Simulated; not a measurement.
**Band gap of WTe2/WTe2/WTe2 (multilayer of trigonal-prismatic sheets) from density functionals to GW**

Which level of theory is worth its cost for the gap of WTe2/WTe2/WTe2 (multilayer of trigonal-prismatic sheets)?

Calculated with an electronic-structure code; density functionals, hybrids and G0W0, plane waves, PAW.

This is a report of a sequence of runs, with most program output left out.

## 1. The starting structure

The cell holds 9 atoms: 3 W and 6 Te. Cell: a = 3.441 Å, b = 3.441 Å, c = 57.300 Å, α = 90.0°, β = 90.0°, γ = 120.0°. Regions: layer 1 (WTe2), 3 atoms (1 W and 2 Te); layer 2 (WTe2), 3 atoms (1 W and 2 Te); layer 3 (WTe2), 3 atoms (1 W and 2 Te). Vacuum lies along c.

The structure was relaxed with PBEsol-D3(BJ). The runs that relaxed it are not among those shown. Spin-orbit coupling is left out unless a step names it. The default PAW set here is soft_2. Its files were made with PBE. The Coulomb interaction is cut off across the vacuum.

## 2. PBEsol on the 6×6×1 mesh

Levels along a band path, at the cheap level, show where the edges lie and whether the meshes to come will hold them.

This step: DFT, PBEsol, plane waves, PAW.

The input, input.yaml:

```yaml
crystal:
  lattice:
    - [3.4405640781, 0.0, 0.0]
    - [-1.720282039, 2.979615895, 0.0]
    - [0.0, 0.0, 57.3]
  atoms:
    - { symbol: W, position: [0.3333333333, 0.6666666667, 0.3832128411] }
    - { symbol: Te, position: [0.6666666667, 0.3333333333, 0.4151189316] }
    - { symbol: Te, position: [0.6666666667, 0.3333333333, 0.3513639983] }
    - { symbol: W, position: [0.6666666667, 0.3333333333, 0.5] }
    - { symbol: Te, position: [0.3333333333, 0.6666666667, 0.5318395953] }
    - { symbol: Te, position: [0.3333333333, 0.6666666667, 0.4681604047] }
    - { symbol: W, position: [0.3333333333, 0.6666666667, 0.6167871589] }
    - { symbol: Te, position: [0.6666666667, 0.3333333333, 0.6486360017] }
    - { symbol: Te, position: [0.6666666667, 0.3333333333, 0.5848810684] }
  periodic: [true, true, false]
kpoints:
  mp_grid: { grid: [6, 6, 1] }
  band_path:
    path:
      - [0, 0, 0]
      - [0.5, 0, 0]
      - [0.3333333333333, 0.3333333333333, 0]
      - [0, 0, 0]
    npoints: 10
hamiltonian:
  xc: pbesol
scf:
  occupations: { method: fermi_dirac, width: 0.02 }
  n_extra_bands: 7
output:
  eigenvalues: true
  write_density: true
  write_potential: true
  elf: true
  volumetric_format: npy
```

Launch:

```sh
dft run input.yaml --threads 3 --pin off --max-ram 92160MiB --backend cuda --events-out ev --progress --plain --runs-dir out --devices 1 --max-vram 13GiB
```

Elapsed: 8.5 s, on 1 × NVIDIA H100 80GB HBM3 (shared by 6 runs) with 3 threads of AMD EPYC 7R13 (Zen 3), shared host; peak memory 1.1 GiB.

Numbers from this step:

```
filled bands                    : 69
gap                             : 0.7238 eV
valence top at                  : Γ
conduction bottom at            : k = (0.200, 0.200, 0.000)
least direct gap                : 1.190 eV
cell height                     : 57.3 Å
thickness between outer atoms   : 17.03 Å
ionisation potential (top face) : 4.517 eV
electron affinity (top face)    : 3.793 eV
```

The gap is indirect, with the least direct gap 0.47 eV higher.

## 3. PBEsol+SOC on the 6×6×1 mesh

The many-body steps leave out spin-orbit coupling, so its effect is taken from a two-component run, with twice the bands.

This step: DFT, PBEsol with spin-orbit coupling, plane waves, PAW.

input.yaml, as its differences from that of step 2:

```diff
@@ -20,7 +20,7 @@
     path:
-      - [0, 0, 0]
-      - [0.5, 0, 0]
-      - [0.3333333333333, 0.3333333333333, 0]
-      - [0, 0, 0]
-    npoints: 10
+      - [0.0, 0.0, 0.0]
+      - [0.5, 0.0, 0.0]
+      - [0.3333333333, 0.3333333333, 0.0]
+      - [0.2, 0.2, 0.0]
+    npoints: 1
 hamiltonian:
@@ -29,8 +29,7 @@
   occupations: { method: fermi_dirac, width: 0.02 }
-  n_extra_bands: 7
+  n_extra_bands: 14
+magnetization:
+  noncollinear: true
+  spin_orbit: true
 output:
   eigenvalues: true
-  write_density: true
-  write_potential: true
-  elf: true
-  volumetric_format: npy
```

Wall time 16 s (1 × NVIDIA H100 80GB HBM3 (shared by 6 runs) with 3 threads); peak memory 1.3 GiB.

Numbers from this step:

* gap: 0.6055 eV
* valence top at: Γ
* conduction bottom at: k = (0.200, 0.200, 0.000)
* least direct gap: 0.8768 eV
* cell height: 57.3 Å
* thickness between outer atoms: 17.03 Å
* ionisation potential (top face): 4.391 eV
* electron affinity (top face): 3.786 eV

The gap stands −0.12 eV against PBEsol.

## 4. HSE06 on the 6×6×1 mesh

The screened hybrid is the usual rung above semilocal functionals: a quarter of exact exchange, cut off beyond a few ångström.

This step: DFT, HSE06, plane waves, PAW.

input.yaml, as its differences from that of step 3:

```diff
@@ -26,10 +26,11 @@
 hamiltonian:
-  xc: pbesol
+  xc: hse06
 scf:
-  occupations: { method: fermi_dirac, width: 0.02 }
-  n_extra_bands: 14
-magnetization:
-  noncollinear: true
-  spin_orbit: true
+  occupations: { method: fixed }
+  n_extra_bands: 7
 output:
   eigenvalues: true
+  write_density: true
+  write_potential: true
+  elf: true
+  volumetric_format: npy
```

Wall time 72 s (1 × NVIDIA H100 80GB HBM3 (shared by 6 runs) with 3 threads); peak memory 2.6 GiB; 1.9 min of CPU time.

Numbers from this step:

| Quantity | Value |
| --- | --- |
| gap | 1.097 eV |
| valence top at | Γ |
| conduction bottom at | k = (0.200, 0.200, 0.000) |
| least direct gap | 1.606 eV |
| ionisation potential (top face) | 4.721 eV |
| electron affinity (top face) | 3.624 eV |

The gap stands +0.37 eV against PBEsol.

## 5. G0W0@PBEsol, 9×9×1 mesh, 781 empty bands, screening to 70 eV

Now the one-shot GW correction: screening in the RPA, then the self-energy of the levels asked for.

This step: G0W0 on PBEsol, plane waves, PAW.

input.yaml, as its differences from that of step 4:

```diff
@@ -17,20 +17,13 @@
 kpoints:
-  mp_grid: { grid: [6, 6, 1] }
-  band_path:
-    path:
-      - [0.0, 0.0, 0.0]
-      - [0.5, 0.0, 0.0]
-      - [0.3333333333, 0.3333333333, 0.0]
-      - [0.2, 0.2, 0.0]
-    npoints: 1
+  mp_grid: { grid: [9, 9, 1] }
 hamiltonian:
-  xc: hse06
+  xc: pbesol
 scf:
   occupations: { method: fixed }
-  n_extra_bands: 7
-output:
-  eigenvalues: true
-  write_density: true
-  write_potential: true
-  elf: true
-  volumetric_format: npy
+  convergence: { dr2_threshold: 1.0e-10 }
+gw:
+  n_empty_bands: 781
+  ecut_chi: 70.0
+  qp_bands: [v3, c3]
+  qp_kpoints: band_edges
+  screening: { model: contour_deformation }
```

The job ended after 3.4 min (1 × NVIDIA H100 80GB HBM3 (shared by 6 runs) with 3 threads; peak memory 4.8 GiB).

Numbers from this step:

| Quantity | Value |
| --- | --- |
| bands summed | 850 |
| plane waves in the screening matrix | 817 |
| G0W0 gap on the mesh | 1.119 eV |
| k of the valence top | 0, 0, 0 |
| k of the conduction bottom | 0.2222, 0.2222, 0 |
| starting gap on the mesh | 0.8358 eV |
| least direct G0W0 gap on the computed points | 1.474 eV |

The gap on the mesh goes from 0.84 eV to 1.12 eV, a correction of +0.28 eV. Between the two edge states, bare exchange in place of the xc potential would open the gap by 3.91 eV, and correlation takes back 3.62 eV. The start differs from the 0.72 eV found before because this mesh misses an edge.

## 6. Gap and cost by level

Times are wall times on 1 × NVIDIA H100 80GB HBM3 (shared by 6 runs) with 3 threads of AMD EPYC 7R13 (Zen 3), shared host, good to a factor of about two. G0W0 rows are gaps on the mesh, lowered by the amount that the mesh misses the start's edges, a rough step that assumes the same correction there, and left as they are where G0W0 moved an edge. Each GW time includes its own self-consistent start, and the row with a band path holds that path's cost.

```
      level   mesh  empty bands, cutoff  gap (eV)  least direct gap (eV)     time
     PBEsol  6×6×1                    -      0.72                   1.19    8.5 s
 PBEsol+SOC  6×6×1                    -      0.61                   0.88     16 s
      HSE06  6×6×1                    -      1.10                   1.61     72 s
G0W0@PBEsol  9×9×1           781, 70 eV      1.01                      -  3.4 min
```

## 7. Results

```yaml
pbesol: 0.72 eV
pbesol_soc: 0.61 eV
hse06: 1.10 eV
g0w0_pbesol: 1.01 eV (850 bands)
how_g0w0_is_read: gap on the mesh, lowered by the amount that the mesh misses the start's edges, a rough step that assumes the same correction there
known_limits: not at the basis limit; coarse mesh for a sheet; no spin-orbit coupling
```

In words: The lowest rung within 0.25 eV of G0W0@PBEsol is HSE06 (1.10 eV). Of the functionals, HSE06 lies nearest G0W0@PBEsol (+0.09 eV), at 0.36 times its time. Spin-orbit coupling changes the PBEsol gap by −0.12 eV; only rows marked SOC hold it. Bands and cutoff are finite, so the gap is not at the basis limit. The miss can reach some tenths of an eV and take either sign; the mesh is an error of its own. The mesh in the plane is coarse for a sheet; gap and any exciton binding can still move on denser ones.

[Paths, hosts, dates, memory and timing lines, banners, echoed tables and standing remarks are left out of the program output.]

[Logs are printed without paths, hosts, clocks, repeated set-up lines and the standing remarks that a program may print on its own settings, such as how far it seeks lower states.]

[Runs of the session that timed out or met a known fault of the program may be left out.]

[Cells called generated may have been cut or substituted from an entry of the Crystallography Open Database or the Materials Project.]

[Hosts, paths, dates, database ids (printed as entryN), source tags and the programs' standing remarks are cut or masked in the printed files.]
